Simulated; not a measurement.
# Scatterers in a linear Ru-Rb chain, part 3 of 4

Aim: how strongly do single defects scatter electrons in this chain?

DFT PBE, plane waves, PAW; relaxation of a chain's period (the session's first sound run).

So far. Step 3 (Bands of the perfect wire): At the computed energy nearest the Fermi level there are 0 spin-up and 0 spin-down channels, and the thermal average gives 0.00275 G₀. Step 4 (Relaxation of the scattering region, 13 atoms): The largest force component on a free atom ends at 0.000 eV/Å, under the limit of 0.03. F ends nearest to Ru at 2.01 Å and Rb at 2.64 Å; its sphere holds +0.17 μB.

## Step 5: Transmission, 13 atoms, defect F placed at the side, bridge site

This step: DFT PBE, plane waves, PAW; transmission of a junction in a chain.

The cell is now read as a scatterer between two semi-infinite leads, named by two sites one period apart. The scattering states in its self-consistent potential are matched to the leads' states at each energy. One point across is taken, as for a wire in vacuum.

input.yaml reads:

```yaml
crystal:
  lattice:
    - [7.5, 0.0, 0.0]
    - [0.0, 7.5, 0.0]
    - [0.0, 0.0, 40.1733240808]
  atoms:
    - { symbol: Ru, position: [0.5, 0.5, 0.0], spin: 2.78 }
    - { symbol: Rb, position: [0.5, 0.5, 0.083333333] }
    - { symbol: Ru, position: [0.5, 0.5, 0.166666667], spin: 2.78 }
    - { symbol: Rb, position: [0.5, 0.5, 0.25] }
    - { symbol: Ru, position: [0.5, 0.5, 0.333333333], spin: 2.78 }
    - { symbol: Rb, position: [0.5, 0.5, 0.416666667] }
    - { symbol: Ru, position: [0.5, 0.5, 0.5], spin: 2.78 }
    - { symbol: Rb, position: [0.5, 0.5, 0.583333333] }
    - { symbol: Ru, position: [0.5, 0.5, 0.666666667], spin: 2.78 }
    - { symbol: Rb, position: [0.5, 0.5, 0.75] }
    - { symbol: Ru, position: [0.5, 0.5, 0.833333333], spin: 2.78 }
    - { symbol: Rb, position: [0.5, 0.5, 0.916666667] }
    - { symbol: F, position: [0.5, 0.7114410609, 0.5308005162], spin: 0.17 }
magnetization:
  spin_polarized: true
kpoints:
  mp_grid: { grid: [1, 1, 3] }
scf:
  occupations: { method: fermi_dirac, width: 0.05 }
hamiltonian:
  xc: pbe
output:
  transmission:
    e_range: [-2, 2]
    de: 0.035
    kmesh: [1, 1]
    reduced_basis: true
    leads: [[10, 0]]
  dos: { projected: true, e_range: [-4, 3] }
  write_potential: true
  write_density: true
  volumetric_format: npy
  elf: true
```

Launch:

```sh
> dft run input.yaml --threads 4 --pin off --max-ram 8192MiB --backend cpu --events-out ev --progress --plain --runs-dir out
```

Numbers of over 12 decimals in the logs are rounded to 6 here.

What it wrote:

```text
[...]
Crystal: 13 atoms, lattice volume = 2259.749 Å³
Basis set: ecut = 420 eV, 44199 PW (Γ)
Bands: 105, of which v1, the nominal top of the filled ones, is band 79 counted from 1 (78 counted from 0)
Symmetry: 2 space group operations
[...]
k-points: 2 of 3 (time reversal used)
[...]
Starting moments: Σ|m| = 16.85 μB on 7 of 13 sites
[...]
SCF iter   1: F=—  HF=-55650.479964 eV  |F-HF|=—  |Δ(HF+E_count)|=         —  Δρ=1.31e-2 (↑6.70e-3 ↓1.31e-2)  dr2=1.02e1  dr2_m=7.92e-1  M=17.036 μB ∫|m|=17.345 μB  β_m=0.30  ethr=3.10e-3  ⟨swp⟩=9.2  Hψ=1975  notcnv=0  defer=4
[...]
SCF iter  31: F=-55652.790968 eV  HF=-55652.790689 eV  |F-HF|=2.79e-4  |Δ(HF+E_count)|=   5.62e-3  Δρ=3.28e-4 (↑3.00e-5 ↓3.28e-4)  dr2=6.90e-4  dr2_m=5.60e-4  M=18.998 μB ∫|m|=19.682 μB  ethr=6.37e-7  ⟨swp⟩=13.2  Hψ=3172  notcnv=0
[...]
iteration 31: the SCF's residuals had fallen too slowly under its mixing. It goes on by minimising its free energy, and can end on another state than longer mixing would; under `scf.algorithm: density_mixing` no SCF does so, but by `scf.convergence.dm_fallback`
SCF iter  32: F=—  HF=-55652.791856 eV  |F-HF|=—  |Δ(HF+E_count)|=   1.17e-3  Δρ=6.64e-5 (↑6.64e-5 ↓6.42e-5)  dr2=3.89e-4  dr2_m=3.14e-5  M=18.998 μB ∫|m|=19.682 μB  ethr=4.39e-7  ⟨swp⟩=8.2  Hψ=2644  notcnv=0
[...]
SCF iter  38: F=-55652.792000 eV  HF=-55652.792000 eV  |F-HF|=1.71e-8  |Δ(HF+E_count)|=    0.00e0  Δρ=7.45e-7 (↑3.86e-7 ↓7.45e-7)  dr2=2.46e-8  dr2_m=3.02e-9  M=18.998 μB ∫|m|=19.680 μB  ethr=1.57e-11  ⟨swp⟩=1.5  Hψ=1217  notcnv=0
SCF 1 converged in 38 iterations: F = -55652.792000 eV  dr2 = 2.46e-8
[...]
transmission: 102 of 612 steps passed
transmission: 153 of 612 steps passed
[...]
transmission: 612 of 612 steps passed
WARN: The input density's exchange-correlation potential varies sharply where the density is thin. Do not read a vacuum level from v_tot or v_xc, or from such a field of the output density. On a cell that repeats whose density bears no net charge and no dipole along the vacuum's axis use v_es (v_loc + v_h of the components); under efield.dipole_correction with no amplitude use v_es + v_field, which holds any external [...]
Second SCF, for the conductance: iteration 1, dr2 4.330e-2 eV
Second SCF, for the conductance: iteration 2, dr2 9.330e-1 eV
Second SCF, for the conductance: iteration 3, dr2 2.639e-2 eV
Second SCF, for the conductance: iteration 4, dr2 1.325e-2 eV
Second SCF, for the conductance: iteration 5, dr2 2.596e-3 eV
Second SCF, for the conductance: iteration 6, dr2 2.009e-1 eV
Second SCF, for the conductance: iteration 7, dr2 6.269e-2 eV
Second SCF, for the conductance: iteration 8, dr2 4.564e-2 eV
Second SCF, for the conductance: iteration 9, dr2 2.529e-2 eV
Second SCF, for the conductance: iteration 10, dr2 1.458e-2 eV
Second SCF, for the conductance: iteration 11, dr2 4.044e-3 eV
Second SCF, for the conductance: iteration 12, dr2 7.738e-4 eV
Second SCF, for the conductance: iteration 13, dr2 7.162e-5 eV
Second SCF, for the conductance: iteration 14, dr2 3.391e-6 eV
Second SCF, for the conductance: iteration 15, dr2 2.241e-6 eV
Second SCF, for the conductance: iteration 16, dr2 1.049e-6 eV
Second SCF, for the conductance: iteration 17, dr2 8.459e-7 eV
Second SCF, for the conductance: iteration 18, dr2 3.315e-7 eV
Second SCF, for the conductance: iteration 19, dr2 1.168e-7 eV
Second SCF, for the conductance: iteration 20, dr2 4.496e-8 eV
transmission: 102 of 612 steps passed
transmission: 153 of 612 steps passed
[...]
transmission: 612 of 612 steps passed
SCF converged after 38 iterations
Stability not told: the SCF's own minimisation came to no verdict on its close, and a probe of this close did not settle it; the lowest value that the minimisation read is 1.2e-1 (residual 3.6e-2): no lower mode is shown, and none is ruled out
Magnetization: 18.9976 μB (87.9988 up, 69.0012 down)
Absolute magnetization: 19.6800 μB (∫|ρ↑−ρ↓|, with the PAW one-centre terms)
[...]
Per-site moments (μB) at R_I (Å): [(2.777634, 1.380958), (-0.00677649, 1.380958), (2.778531, 1.380958), (-0.00483055, 1.380958), (2.786445, 1.380958), (0.016290, 1.380958), (2.036181, 0.829714), (-0.00141521, 1.088926), (2.791467, 1.380958), (-0.00711639, 1.380958), (2.782951, 1.380958), (-0.00702099, 1.380958), (0.174820, 0.829714)]
Free energy (F): -55652.792000 eV
[...]
Internal energy: -55652.744694 eV  (E = F + TS)
E sigma→0 (E₀):  -55652.768347 eV
Entropy (-TS):   -0.047306 eV (-3.639 meV/atom)
Fermi energy:    -1.240008 eV
[...]
--- Band table (eV) ---
  k-point 0 ↑: bands = [... 75 lower, -2.7261, -2.7143, -2.7129, -2.6855, -2.6820, -2.5885, -2.5866, -2.5686, ... 22 higher]
  k-point 1 ↑: bands = [... 75 lower, -2.7261, -2.7143, -2.7129, -2.6855, -2.6820, -2.5885, -2.5865, -2.5700, ... 22 higher]
  k-point 0 ↓: bands = [... 75 lower, -0.9462, -0.9449, -0.9345, -0.9263, -0.9103, -0.8962, -0.8718, -0.8441, ... 22 higher]
  k-point 1 ↓: bands = [... 75 lower, -0.9462, -0.9449, -0.9345, -0.9263, -0.9107, -0.8962, -0.8690, -0.8483, ... 22 higher]
--- Transmission ---
  basis      : 497 plane waves across, 51 finite elements along
  points     : 1, standing for a mesh of 1 x 1
  filling    : by the input's occupations and mesh, since a second SCF (20 iterations) under fermi_dirac of width 0.025852 eV on a mesh of 1 x 1 x 4 was given up (it leaves the leads farther from neutral, as where the junction pins its level). The conductance of leads with a gap can be off by orders of magnitude
[...]
crystal 0  : Ru1Rb1, at the sites [10, 0], period 6.6956 Å, over 40.17 Å; its Hamiltonian steps by up to 27.8 meV: too much for a lead, lay more layers or, if its atoms are ordered, name the step of that order
[...]
filled         : 38.0 meV under the level at which it is neutral
    channels       : 0.000000e0 up, 0.000000e0 down
[...]
slowest decay  : 0.0674 /Å at (0.0000, 0.0000)
  junction   : crystal 0 to crystal 0, 5.02 to 38.50 Å
    transmission   : 0.000000e0 up, 0.000000e0 down
    error estimate : 0.000000e0 up, 0.000000e0 down from the reduction of the transverse basis, at the most 1.776347e-3 at -0.495000 eV
    conductance    : 6.7101e11 S/m² at 300 K (6.6780e11 on every other energy)
    error estimate : 0.5 % from the energy spacing and 0.0 % from band edges of the leads and from resonances (wavevectors taken as independent; lower de), 0.1 % from the reduction of the transverse basis, 270.5 % from the steps of its leads' Hamiltonians or their offsets (lay more layers), 76.7 % from the distance to neutral
    resistance     : 8.6825e-1 Ω µm² beyond half of each lead's own
```

Run time: 15 min. Hardware: 4 threads of Arm Neoverse V1, shared host; peak memory 4.7 GiB.

This step gave:

- energy at zero smearing: -55652.7683 eV
- transmission at the energy nearest the Fermi level, spin up: 0
- transmission at the energy nearest the Fermi level, spin down: 0
- step of the lead's Hamiltonian: 27.8 meV
- slowest decay in the lead at the energy nearest the Fermi level: 0.0674 Å⁻¹
- conductance of the junction: 0.004871 G₀

Table of transmission by energy, zero at the Fermi level:

| energy (eV) | spin up | spin down |
| --- | --- | --- |
| -2.00 | 0.00199 | 0 |
| -1.90 | 0 | 0 |
| -1.79 | 0 | 0 |
| -1.69 | 0 | 0 |
| -1.58 | 0 | 0 |
| -1.48 | 1.1e-5 | 0 |
| -1.37 | 3.9e-5 | 0 |
| -1.23 | 0.00493 | 0 |
| -1.12 | 0.00577 | 0 |
| -1.02 | 0.00231 | 0 |
| -0.92 | 2.2e-5 | 0.00721 |
| -0.81 | 0.00628 | 0.146 |
| -0.70 | 0 | 0.614 |
| -0.60 | 0 | 0.713 |
| -0.49 | 0 | 0.634 |
| -0.39 | 0 | 0.558 |
| -0.28 | 0 | 0.544 |
| -0.18 | 0 | 0.528 |
| -0.07 | 0 | 0 |
| -0.01 | 0 | 0 |
| 0.07 | 0 | 0 |
| 0.17 | 0 | 0 |
| 0.28 | 0 | 2.4e-7 |
| 0.38 | 0 | 0.106 |
| 0.48 | 0 | 0 |
| 0.59 | 0 | 0 |
| 0.69 | 0 | 0 |
| 0.80 | 0 | 0 |
| 0.91 | 0 | 0 |
| 1.01 | 0.0123 | 0.0131 |
| 1.11 | 0.0659 | 0.0617 |
| 1.22 | 0.149 | 0.147 |
| 1.36 | 0.304 | 0.316 |
| 1.47 | 0.434 | 0.468 |
| 1.57 | 0.557 | 0.615 |
| 1.68 | 0.661 | 0.740 |
| 1.78 | 0.744 | 0.837 |
| 1.89 | 0.807 | 0.905 |
| 1.99 | 0.848 | 0.950 |

The open channels of the lead by energy, zero at the Fermi level:

| energy (eV) | spin up | spin down |
| --- | --- | --- |
| -2.00 | 1 | 0 |
| -1.90 | 0 | 0 |
| -1.79 | 0 | 0 |
| -1.69 | 0 | 0 |
| -1.58 | 0 | 0 |
| -1.48 | 2 | 0 |
| -1.37 | 1 | 0 |
| -1.23 | 1 | 0 |
| -1.12 | 1 | 0 |
| -1.02 | 1 | 0 |
| -0.92 | 1 | 1 |
| -0.81 | 1 | 1 |
| -0.70 | 0 | 1 |
| -0.60 | 0 | 1 |
| -0.49 | 0 | 3 |
| -0.39 | 0 | 1 |
| -0.28 | 0 | 1 |
| -0.18 | 0 | 1 |
| -0.07 | 0 | 0 |
| -0.01 | 0 | 0 |
| 0.07 | 0 | 0 |
| 0.17 | 0 | 0 |
| 0.28 | 0 | 2 |
| 0.38 | 0 | 1 |
| 0.48 | 0 | 0 |
| 0.59 | 0 | 0 |
| 0.69 | 0 | 0 |
| 0.80 | 0 | 0 |
| 0.91 | 0 | 0 |
| 1.01 | 1 | 1 |
| 1.11 | 1 | 1 |
| 1.22 | 1 | 1 |
| 1.36 | 1 | 1 |
| 1.47 | 1 | 1 |
| 1.57 | 1 | 1 |
| 1.68 | 1 | 1 |
| 1.78 | 1 | 1 |
| 1.89 | 1 | 1 |
| 1.99 | 1 | 1 |

Projected DOS an atom over height of the atomic layer and energy from the Fermi level. Layers: Ru Rb Ru Rb Ru Rb Ru F Rb Ru Rb Ru Rb (hydrogen named only where alone); broadened by a Gaussian of 0.15 eV, since few k-points sample the long cell.

Ten even steps from '_' (0.00 states/eV) to '@' (6.71 states/eV), each cell a mean:
```
__..__..________..__..__..
__..__..__....______..__..
__________________________
..__..__::__..____**__::__
@@__@@__@@__##____%%__@@__
**__**__==__**____..__++__
..__..__::__--____--__..__
**__++__##__==____%%__**__
##__##__**__++____==__##__
--__--__::__::____::__::__
::__::__--________==__::__
**__**__##__..____##__##__
++__++__==__++____::__++__
::__::__--__==____==__::__
**__**__##__++____%%__##__
##__##__**__**____--__##__
..__..______::________..__
__________________________
__________________________
__________________________
__________________________
__________________________
```
Columns: height of the atomic layer (Å) from 0 to 36.8 (not evenly spaced); rows upwards: energy from the Fermi level (eV) from -3.98 to 1.47.

Spin density in the cb plane at fractional x = 0.500, with atoms of Ru and Rb and F within 0.2 Å of it.

Values in e/Å³, 11 rows by 16 columns, each cell a mean:
```
0.0 0.0 0.0 0.0 0.0 0.0 0.0 0.0 0.0 0.0 0.0 0.0 0.0 0.0 0.0 0.0
0.0 0.0 0.0 0.0 0.0 0.0 0.0 0.0 0.0 0.0 0.0 0.0 0.0 0.0 0.0 0.0
0.0 0.0 0.0 0.0 0.0 0.0 0.0 0.0 0.0 0.0 0.0 0.0 0.0 0.0 0.0 0.0
0.1 0.0 0.0 0.0 0.0 0.0 0.1 0.1 0.0 0.0 0.0 0.0 0.0 0.1 0.0 0.0
0.7 0.0 0.0 0.0 0.0 0.0 0.4 0.4 0.0 0.0 0.0 0.0 0.1 0.6 0.2 0.0
0.9 0.1 0.0 0.0 0.0 0.1 1.0 0.5 0.0 0.0 0.0 0.0 0.3 1.0 0.3 0.0
0.2 0.0 0.0 0.0 0.0 0.0 0.5 0.0 0.0 0.0 0.0 0.0 0.1 0.4 0.0 0.0
0.0 0.0 0.0 0.0 0.0 0.0 0.1 0.0 0.0 0.0 0.0 0.0 0.0 0.1 0.0 0.0
0.0 0.0 0.0 0.0 0.0 0.0 0.0 0.0 0.0 0.0 0.0 0.0 0.0 0.0 0.0 0.0
0.0 0.0 0.0 0.0 0.0 0.0 0.0 0.0 0.0 0.0 0.0 0.0 0.0 0.0 0.0 0.0
0.0 0.0 0.0 0.0 0.0 0.0 0.0 0.0 0.0 0.0 0.0 0.0 0.0 0.0 0.0 0.0
```
Columns run along c (16.0 Å, from fractional 0.00 to 0.40 of the cell), rows up along b (7.5 Å). Atoms in or near the plane, at fractional coordinates: Ru at (0.00, 0.50), Rb at (0.08, 0.50), Ru at (0.17, 0.50), Rb at (0.25, 0.50), Ru at (0.33, 0.50).

Valence density in the cb plane at fractional x = 0.500, with atoms of Ru and Rb and F within 0.2 Å of it. It is the smooth field of the valence electrons, not physical close to the nuclei.

Ten steps, logarithmic in the rise over the least value, from '0' (0.00 × 1e0 e/Å³) to '9' (9.87 × 1e0 e/Å³), each cell a mean:
```
00000000000000000000000000000000000000000000
00000000000000000000000000000000000000000000
00000000000000000000000000000000000000000000
00000000000000000000000000000000000000000000
00000000000000000000000000000000000000000000
10000000000000001111000000000000000111000000
22110001222100012222110001222110011222211000
64311113454311123565421112455421113466421112
97521135666521125898631124666541124788742113
99631136656531136999742125656642125899852114
98631135666531136899742124666642124799852113
76421124565421124677531113566531113577642112
43211012343210012344321001343210011234321001
11100000111000001111110000111100000111110000
00000000000000000000000000000000000000000000
00000000000000000000000000000000000000000000
00000000000000000000000000000000000000000000
00000000000000000000000000000000000000000000
00000000000000000000000000000000000000000000
00000000000000000000000000000000000000000000
```
Columns run along c (16.0 Å, from fractional 0.00 to 0.40 of the cell), rows up along b (7.5 Å). Atoms in or near the plane, at fractional coordinates: Ru at (0.00, 0.50), Rb at (0.08, 0.50), Ru at (0.17, 0.50), Rb at (0.25, 0.50), Ru at (0.33, 0.50).

Electrostatic potential energy in the cb plane at fractional x = 0.500, with atoms of Ru and Rb and F within 0.2 Å of it. With pseudopotentials it is smooth inside the atoms' cores, unlike the true potential.

Ten even steps from '0' (-89 eV) to '9' (3 eV), each cell a mean:
```
99999999999999999999999999999999999999999999
99999999999999999999999999999999999999999999
99999999999999999999999999999999999999999999
99999999999999999999999999999999999999999999
99999999999999999999999657999999999999999999
99999999999999999999997445999999999999999999
99999999999899999999998557999999999999999999
87678999987678999997668889998767899998767899
62126999973026899984115899985114899986213799
40004899860003899961002799972001799984000599
50015999861004899972003899983002799984001699
85358999986357999986447999987446899997436899
98889999998888999998889999998888999999888999
99999999999999999999999999999999999999999999
99999999999999999999999999999999999999999999
99999999999999999999999999999999999999999999
99999999999999999999999999999999999999999999
99999999999999999999999999999999999999999999
99999999999999999999999999999999999999999999
99999999999999999999999999999999999999999999
```
Columns run along c (16.0 Å, from fractional 0.32 to 0.71 of the cell; values clipped at the 3rd and 97th percentile), rows up along b (7.5 Å). Atoms in or near the plane, at fractional coordinates: Ru at (0.33, 0.50), Rb at (0.42, 0.50), Ru at (0.50, 0.50), Rb at (0.58, 0.50), Ru at (0.67, 0.50), F at (0.53, 0.71).

By hand: the program gives 6.7101 × 10^11 S/m² over the cell's cross-section of 56.25 Å² = 5.625 × 10^-19 m², so one cell conducts 3.774 × 10^-7 S. Divided by G0 = 2e²/h = 7.748 × 10^-5 S this is 0.00487 G0, a resistance of 2649 kΩ.

The conductance is 0.00487 G₀, with 0 spin-up and 0 spin-down channels open in the lead; the transmission at the nearest energy alone would give 0 G₀, so T(E) varies within the thermal window. The lead's Hamiltonian steps by 27.8 meV, which the program calls too much for a lead. The largest term of the program's error estimate is 270 %.

(Continued in part 4 of 4.)

[Logs are printed without paths, hosts, clocks, repeated set-up lines and the standing remarks that a program may print on its own settings, such as how far it seeks lower states.]

[Hosts, paths, dates, database ids (printed as entryN), source tags and the programs' standing remarks are cut or masked in the printed files.]
